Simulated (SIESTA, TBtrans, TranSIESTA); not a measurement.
# Transport through 1 layer of NaF(001) between Mo(100) leads, first of a series, part 5 of 5

How does the conductance change along a series of junctions, the first being 1 layer of NaF(001) between Mo(100) leads? The current runs along the third cell vector; the first and last atoms are layers of the leads.

SIESTA 5.4.2, TranSIESTA 5.4.2 and TBtrans 5.4.2; LDA, numerical atomic orbitals (SZP), PseudoDojo norm-conserving files converted to PSML; Green functions with half-infinite leads (the session's first sound run).

So far, conductance (G₀): step 4 (transmission at zero bias, 15 atoms, case layers 1) 0.0879; step 8 (19 atoms, case layers 3) 0.00283; step 10 (20 atoms, case layers 4) 9.0e-4; step 12 (23 atoms, case layers 5) 2.3e-4; step 14 (24 atoms, case layers 6) 7.2e-5.

### 16. Transmission at zero bias, 27 atoms, case layers 7 (continued)

Level of this step: LDA, numerical atomic orbitals (SZP), PseudoDojo norm-conserving files converted to PSML; open system by non-equilibrium Green functions (TBtrans).

One spin. Table of transmission by energy, zero at the Fermi level:

energy (eV), log10 transmission and a bar from the least value:
```
   -1.000       -5.9 
   -0.960       -5.9 
   -0.880       -5.8 #
   -0.840       -5.7 ##
   -0.800       -5.5 ###
   -0.720       -5.3 ####
   -0.680       -5.6 ##
   -0.640       -5.5 ###
   -0.560       -5.1 #####
   -0.520       -4.5 #########
   -0.440       -5.4 ####
   -0.400       -5.5 ###
   -0.360       -5.5 ###
   -0.280       -4.7 ########
   -0.240       -4.3 ###########
   -0.200       -5.6 ##
   -0.120       -5.1 #####
   -0.080       -5.0 ######
   -0.040       -4.8 #######
    0.000       -4.7 ########
    0.040       -4.5 #########
    0.080       -4.3 ###########
    0.120       -4.1 ############
    0.200       -3.5 ################
    0.240       -3.1 ##################
    0.280       -2.7 #####################
    0.360       -1.8 ###########################
    0.400       -1.8 ###########################
    0.440       -1.7 ############################
    0.520       -1.5 #############################
    0.560       -1.5 #############################
    0.640       -1.6 ############################
    0.680       -1.6 ############################
    0.720       -1.6 ############################
    0.800       -1.4 ##############################
    0.840       -1.4 ##############################
    0.880       -1.3 ##############################
    0.960       -1.4 ##############################
    1.000       -1.4 ##############################
```

The conductance is 2.5e-5 G0, 2.9e-4 times that of the case layers 1. That is a thermal mean; T at the Fermi level itself gives 2.2e-5 G0. The thermopower is negative, since T(E) rises through the Fermi level. Per area that is a resistance of 51.3 Ω µm².

### 17. The series together

Results by setting:

| case | conductance (G₀) |
| --- | --- |
| layers 1 | 0.08792 |
| layers 2 | 0.009265 |
| layers 3 | 0.002830 |
| layers 4 | 8.97e-4 |
| layers 5 | 2.32e-4 |
| layers 6 | 7.16e-5 |
| layers 7 | 2.51e-5 |

The runs together. Transmission against energy, zero at the Fermi level:

| energy (eV) | layers 1 | layers 2 | layers 3 | layers 5 | layers 6 | layers 7 |
| --- | --- | --- | --- | --- | --- | --- |
| -1.000 | 0.0441 | 3.4e-4 | 5.3e-5 | 6.5e-6 | 1.2e-6 | 1.2e-6 |
| -0.920 | 0.0534 | 4.0e-4 | 1.2e-4 | 8.9e-6 | 3.3e-6 | 1.3e-6 |
| -0.840 | 0.0653 | 0.00140 | 5.7e-4 | 1.5e-5 | 9.3e-6 | 2.2e-6 |
| -0.760 | 0.0667 | 0.00125 | 5.6e-4 | 1.6e-5 | 4.3e-6 | 5.9e-6 |
| -0.680 | 0.0949 | 0.00168 | 4.4e-4 | 1.6e-5 | 7.7e-6 | 2.6e-6 |
| -0.600 | 0.129 | 0.0194 | 0.00379 | 5.6e-5 | 2.6e-5 | 6.3e-6 |
| -0.520 | 0.128 | 0.0182 | 0.00407 | 2.4e-5 | 6.6e-6 | 3.2e-5 |
| -0.480 | 0.132 | 0.0104 | 0.00147 | 2.7e-5 | 2.5e-5 | 4.4e-6 |
| -0.440 | 0.121 | 0.00268 | 0.00127 | 4.6e-5 | 3.5e-5 | 4.3e-6 |
| -0.360 | 0.0911 | 7.8e-4 | 2.9e-4 | 1.8e-5 | 7.2e-6 | 3.0e-6 |
| -0.280 | 0.0901 | 0.00117 | 3.7e-4 | 3.3e-5 | 3.8e-5 | 2.0e-5 |
| -0.200 | 0.0757 | 0.00155 | 3.8e-4 | 2.8e-5 | 7.2e-6 | 2.4e-6 |
| -0.160 | 0.0941 | 0.00421 | 0.00101 | 5.9e-5 | 1.8e-5 | 4.3e-6 |
| -0.120 | 0.0784 | 0.00639 | 0.00161 | 1.0e-4 | 2.9e-5 | 7.2e-6 |
| -0.040 | 0.0911 | 0.00862 | 0.00248 | 1.7e-4 | 4.8e-5 | 1.5e-5 |
| 0.000 | 0.0898 | 0.00919 | 0.00278 | 2.2e-4 | 6.2e-5 | 2.2e-5 |
| 0.040 | 0.0862 | 0.00990 | 0.00316 | 2.8e-4 | 8.5e-5 | 3.2e-5 |
| 0.120 | 0.0870 | 0.0125 | 0.00450 | 5.4e-4 | 2.0e-4 | 8.3e-5 |
| 0.200 | 0.0837 | 0.0178 | 0.00770 | 0.00139 | 6.3e-4 | 3.1e-4 |
| 0.280 | 0.127 | 0.0390 | 0.0188 | 0.00556 | 0.00328 | 0.00207 |
| 0.360 | 0.127 | 0.0474 | 0.0312 | 0.0201 | 0.0180 | 0.0168 |
| 0.440 | 0.144 | 0.0529 | 0.0354 | 0.0243 | 0.0227 | 0.0220 |
| 0.520 | 0.146 | 0.0520 | 0.0339 | 0.0250 | 0.0279 | 0.0313 |
| 0.600 | 0.175 | 0.0560 | 0.0378 | 0.0306 | 0.0342 | 0.0263 |
| 0.680 | 0.155 | 0.0655 | 0.0491 | 0.0480 | 0.0326 | 0.0227 |
| 0.760 | 0.166 | 0.0761 | 0.0626 | 0.0563 | 0.0400 | 0.0332 |
| 0.840 | 0.201 | 0.0842 | 0.0724 | 0.0568 | 0.0465 | 0.0433 |
| 0.880 | 0.202 | 0.0924 | 0.0802 | 0.0564 | 0.0478 | 0.0452 |
| 0.920 | 0.196 | 0.0877 | 0.0830 | 0.0560 | 0.0479 | 0.0452 |
| 1.000 | 0.179 | 0.0959 | 0.100 | 0.0563 | 0.0475 | 0.0437 |

### 18. Trend over the series

This step: conductance over a series of junctions (SIESTA post-processed).

The members are gathered to read the trend.

The conductance by layers:

| layers | conductance (G0 = 2e²/h, a cell) |
| --- | --- |
| 1.00 | 0.0879 |
| 2.00 | 0.00926 |
| 3.00 | 0.00283 |
| 4.00 | 9.0e-4 |
| 5.00 | 2.3e-4 |
| 6.00 | 7.2e-5 |
| 7.00 | 2.5e-5 |

### 19. Outcome

- conductance, layers 1: 0.0879 G₀
- conductance, layers 7: 2.5e-5 G₀

The conductance goes from 0.0879 to 2.5e-5 G0 as the number of layers goes from 1 to 7, falling at every step. Past the first member it decays as exp(−βx) with β = 1.20 per layer. By hand from the second and last members: ln(0.00926 / 2.5e-5) / (7 − 2) = 1.18. In the case layers 1 the junction passes 5.2 % of what the lead's channels allow. The geometry stands as built, unrelaxed; at zero bias the first case bears forces up to 1.4 eV/Å on atoms away from the electrode layers. The transverse mesh and the energy step were not refined, so the conductance is not shown to be converged. TranSIESTA warns that the electrodes have fewer than the 20 k-points along the current that it recommends. The barrier is strained to the lead's lattice, with one termination and registry; semilocal functionals give it too small a gap. Of the session's 25 records, 9 are not shown: repeated electrode runs and relaxations, cycles of the same form as earlier ones, some side tests of settings, or summaries that rest on unsound runs.

Measured cost of this study's runs, whether or not they are used above (TBtrans, transmission, LDA, k-mesh 8×8×2, basis SZP, transverse mesh 16×16), all on 4 MPI ranks of Arm Neoverse V1, shared host:

| formula | atoms | wall time |
| --- | --- | --- |
| NaMo13F | 15 | 31 s |
| NaMo6F | 16 | 32 s |
| Na3Mo13F3 | 19 | 32 s |
| NaMo3F | 20 | 32 s |
| Na5Mo13F5 | 23 | 33 s |
| NaMo2F | 24 | 34 s |
| Na7Mo13F7 | 27 | 36 s |

Each time is that of one step. Some steps read the files of earlier runs, which need not all be listed here.

[Logs are printed without paths, hosts, clocks, repeated set-up lines and the standing remarks that a program may print on its own settings, such as how far it seeks lower states.]

[Hosts, paths, dates, database ids (printed as entryN), source tags and the programs' standing remarks are cut or masked in the printed files.]

[The hand estimate by Mott's formula is printed only where it lies within 25 % of the full integral.]
